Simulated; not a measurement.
# W2CO2 monolayer: following an unstable mode, part 3 of 3

Which phase does W2CO2 monolayer fall into along its unstable mode, and how much energy does it gain?

DFT PBE, scalar-relativistic, plane waves, PAW; PAW set soft_1.

So far. Step 4 (The mode frozen in, largest atomic shift 0.14 Å): The energy, extrapolated to zero smearing, is -3.65 meV/atom against the undistorted cell. Step 5 (Energy along the mode, all amplitudes (two of the runs …): The lowest of the steps tried is at 0.14 Å, 3.65 meV/atom below the parent; the bottom of the well need not coincide with a step.

### 6. Relaxation from the frozen mode (continued)

ELF in the bc plane at fractional x = 0.000, with atoms of C and W and O within 0.2 Å of it. It is the smooth field of the valence electrons, not physical close to the nuclei.

Values, 24 rows by 14 columns, each cell a mean:
```
0.00 0.00 0.00 0.00 0.00 0.00 0.00 0.00 0.00 0.00 0.00 0.00 0.00 0.00
0.00 0.00 0.00 0.00 0.00 0.00 0.00 0.00 0.00 0.00 0.00 0.00 0.00 0.00
0.00 0.00 0.00 0.00 0.00 0.00 0.00 0.00 0.00 0.00 0.00 0.00 0.00 0.00
0.00 0.00 0.00 0.00 0.00 0.00 0.00 0.00 0.00 0.00 0.00 0.00 0.00 0.00
0.00 0.00 0.00 0.00 0.00 0.00 0.00 0.00 0.00 0.00 0.00 0.00 0.00 0.00
0.00 0.00 0.00 0.00 0.00 0.00 0.00 0.00 0.00 0.00 0.00 0.00 0.00 0.00
0.00 0.00 0.00 0.00 0.00 0.00 0.00 0.00 0.00 0.00 0.00 0.00 0.00 0.00
0.00 0.00 0.00 0.00 0.00 0.00 0.00 0.00 0.00 0.00 0.00 0.00 0.00 0.00
0.00 0.00 0.00 0.00 0.00 0.00 0.00 0.00 0.00 0.00 0.00 0.00 0.00 0.00
0.00 0.00 0.00 0.00 0.00 0.00 0.00 0.00 0.00 0.00 0.00 0.00 0.00 0.00
0.00 0.00 0.00 0.00 0.00 0.00 0.00 0.00 0.00 0.00 0.00 0.00 0.00 0.00
0.00 0.00 0.00 0.00 0.00 0.00 0.00 0.00 0.00 0.00 0.00 0.00 0.00 0.00
0.00 0.00 0.00 0.00 0.00 0.00 0.00 0.00 0.00 0.01 0.01 0.00 0.00 0.00
0.00 0.00 0.00 0.00 0.00 0.00 0.02 0.11 0.26 0.35 0.36 0.29 0.14 0.03
0.02 0.02 0.03 0.04 0.07 0.11 0.16 0.48 0.77 0.71 0.68 0.78 0.58 0.15
0.36 0.29 0.19 0.35 0.57 0.46 0.54 0.46 0.28 0.38 0.39 0.37 0.38 0.40
0.38 0.65 0.66 0.31 0.22 0.32 0.33 0.25 0.23 0.25 0.25 0.40 0.67 0.55
0.47 0.36 0.35 0.41 0.41 0.40 0.29 0.30 0.59 0.48 0.53 0.52 0.28 0.43
0.07 0.18 0.58 0.75 0.67 0.73 0.71 0.27 0.14 0.22 0.19 0.10 0.07 0.08
0.00 0.01 0.07 0.17 0.22 0.18 0.09 0.02 0.00 0.01 0.01 0.01 0.00 0.00
0.00 0.00 0.00 0.00 0.00 0.00 0.00 0.00 0.00 0.00 0.00 0.00 0.00 0.00
0.00 0.00 0.00 0.00 0.00 0.00 0.00 0.00 0.00 0.00 0.00 0.00 0.00 0.00
0.00 0.00 0.00 0.00 0.00 0.00 0.00 0.00 0.00 0.00 0.00 0.00 0.00 0.00
0.00 0.00 0.00 0.00 0.00 0.00 0.00 0.00 0.00 0.00 0.00 0.00 0.00 0.00
```
Columns run along b (5.2 Å), rows up along c (32.6 Å). Atoms in or near the plane, at fractional coordinates: C at (0.01, 0.31), W at (0.39, 0.34), W at (0.69, 0.27), O at (0.71, 0.39), O at (0.31, 0.24).

Valence density in the bc plane at fractional x = 0.000, with atoms of C and W and O within 0.2 Å of it. It is the smooth field of the valence electrons, not physical close to the nuclei.

Values in e/Å³, 24 rows by 14 columns, each cell a mean:
```
0.0 0.0 0.0 0.0 0.0 0.0 0.0 0.0 0.0 0.0 0.0 0.0 0.0 0.0
0.0 0.0 0.0 0.0 0.0 0.0 0.0 0.0 0.0 0.0 0.0 0.0 0.0 0.0
0.0 0.0 0.0 0.0 0.0 0.0 0.0 0.0 0.0 0.0 0.0 0.0 0.0 0.0
0.0 0.0 0.0 0.0 0.0 0.0 0.0 0.0 0.0 0.0 0.0 0.0 0.0 0.0
0.0 0.0 0.0 0.0 0.0 0.0 0.0 0.0 0.0 0.0 0.0 0.0 0.0 0.0
0.0 0.0 0.0 0.0 0.0 0.0 0.0 0.0 0.0 0.0 0.0 0.0 0.0 0.0
0.0 0.0 0.0 0.0 0.0 0.0 0.0 0.0 0.0 0.0 0.0 0.0 0.0 0.0
0.0 0.0 0.0 0.0 0.0 0.0 0.0 0.0 0.0 0.0 0.0 0.0 0.0 0.0
0.0 0.0 0.0 0.0 0.0 0.0 0.0 0.0 0.0 0.0 0.0 0.0 0.0 0.0
0.0 0.0 0.0 0.0 0.0 0.0 0.0 0.0 0.0 0.0 0.0 0.0 0.0 0.0
0.0 0.0 0.0 0.0 0.0 0.0 0.0 0.0 0.0 0.0 0.0 0.0 0.0 0.0
0.0 0.0 0.0 0.0 0.0 0.0 0.0 0.0 0.0 0.0 0.0 0.0 0.0 0.0
0.0 0.0 0.0 0.0 0.0 0.0 0.0 0.0 0.0 0.0 0.0 0.0 0.0 0.0
0.0 0.0 0.0 0.0 0.0 0.0 0.0 0.0 0.0 0.1 0.1 0.0 0.0 0.0
0.0 0.0 0.1 0.1 0.1 0.2 0.2 0.3 1.3 3.9 4.5 1.9 0.4 0.1
0.3 0.3 0.3 1.1 3.4 4.7 4.4 2.0 0.7 0.6 0.6 0.4 0.3 0.3
1.5 1.2 0.6 0.4 0.7 1.1 1.0 0.5 0.4 0.4 0.4 0.5 0.8 1.4
0.4 0.4 0.4 0.7 1.1 0.9 0.5 0.9 3.3 4.8 4.6 2.6 0.7 0.4
0.1 0.1 0.5 2.1 4.1 3.0 0.9 0.3 0.3 0.6 0.5 0.3 0.1 0.1
0.0 0.0 0.0 0.0 0.0 0.0 0.0 0.0 0.0 0.0 0.0 0.0 0.0 0.0
0.0 0.0 0.0 0.0 0.0 0.0 0.0 0.0 0.0 0.0 0.0 0.0 0.0 0.0
0.0 0.0 0.0 0.0 0.0 0.0 0.0 0.0 0.0 0.0 0.0 0.0 0.0 0.0
0.0 0.0 0.0 0.0 0.0 0.0 0.0 0.0 0.0 0.0 0.0 0.0 0.0 0.0
0.0 0.0 0.0 0.0 0.0 0.0 0.0 0.0 0.0 0.0 0.0 0.0 0.0 0.0
```
Columns run along b (5.2 Å), rows up along c (32.6 Å). Atoms in or near the plane, at fractional coordinates: C at (0.01, 0.31), W at (0.39, 0.34), W at (0.69, 0.27), O at (0.71, 0.39), O at (0.31, 0.24).

Electrostatic potential energy in the bc plane at fractional x = 0.000, with atoms of C and W and O within 0.2 Å of it. With pseudopotentials it is smooth inside the atoms' cores, unlike the true potential.

Ten even steps from '0' (-44 eV) to '9' (0 eV), each cell a mean:
```
99999999999999
99999999999999
99999999999999
99999999999999
99999999999999
99999999999999
99999999999999
99999999999999
99999999999999
99999999999999
99999999999999
99999999999999
99999999999999
99999999999999
99998888521489
88730001577788
02776556667761
88876673000057
99843378766789
99999999999999
99999999999999
99999999999999
99999999999999
99999999999999
```
Columns run along b (5.2 Å; values clipped at the 3rd and 97th percentile), rows up along c (32.6 Å). Atoms in or near the plane, at fractional coordinates: C at (0.01, 0.31), W at (0.39, 0.34), W at (0.69, 0.27), O at (0.71, 0.39), O at (0.31, 0.24).

The distorted start has space group P2_1/m; the relaxation ends in P2_1/m.

### 7. What came out

| Item | Value |
| --- | --- |
| unstable mode of the parent | q = (0, -0.5, 0), 89i cm⁻¹ |
| depth at the lowest point sampled | 3.65 meV/atom |
| largest atomic shift at that point | 0.14 Å |
| space group reached (within 0.01 Å) | P2_1/m |
| energy gained over the parent (first relaxation, on the mesh of the frozen mode) | 24.8 meV/atom |
| area per atom, phase reached | 1.55 Å² |

In words: Along this mode the structure falls into P2_1/m, 24.8 meV/atom below the parent. At the parent's cell the well is 3.646 meV/atom deep on the steps tried, with its lowest point at a shift of 0.14 Å. Relaxing atoms and cell changes the gain by +21.16 meV/atom against the lowest step (energies at zero smearing). Most of the total comes from this relaxation. The modes of the phase reached were not computed on this path. Of the 2 patterns followed to their end from this parent, this one reaches the lowest energy. Each path keeps the symmetry of its pattern, so a lower phase may lie along a pattern not tried. With no gap, or one that is small against the smearing, the frequencies hang on the k mesh and the smearing, most of all near Kohn anomalies. In a sheet or slab the interpolated bending branch near Γ is rough, since the rotational sum rule isn't imposed. Spin-orbit coupling is left out, which can matter for the heavy elements here. The starting cell was built on a prototype and not taken from a measurement.

Measured cost of this study's runs, whether or not they are used above (PBE, W2CO2, cutoff 420 eV), all on 4 threads of Arm Neoverse V1, shared host:

| run | atoms | k-mesh | q-mesh | runs | wall time |
| --- | --- | --- | --- | --- | --- |
| SCF | 5 | 9×9×1 | – | 1 | 2.2 s |
| cell relaxation | 5 | 9×9×1 | – | 1 | 25 s |
| cell relaxation | 5 | 15×15×1 | – | 1 | 21 s |
| cell relaxation | 5 | 18×18×1 | – | 1 | 49 s |
| DFPT phonons | 5 | 18×18×1 | – | 1 | 4.6 min |
| DFPT phonons | 5 | 20×20×1 | 4×4×1 | 1 | 39 min |
| SCF | 10 | 12×8×1 | – | 10 | 27 to 38 s each |
| cell relaxation | 10 | 12×8×1 | – | 2 | 8.3 to 15 min each |

[Logs are printed without paths, hosts, clocks, repeated set-up lines and the standing remarks that a program may print on its own settings, such as how far it seeks lower states.]

[Hosts, paths, dates, database ids (printed as entryN), source tags and the programs' standing remarks are cut or masked in the printed files.]
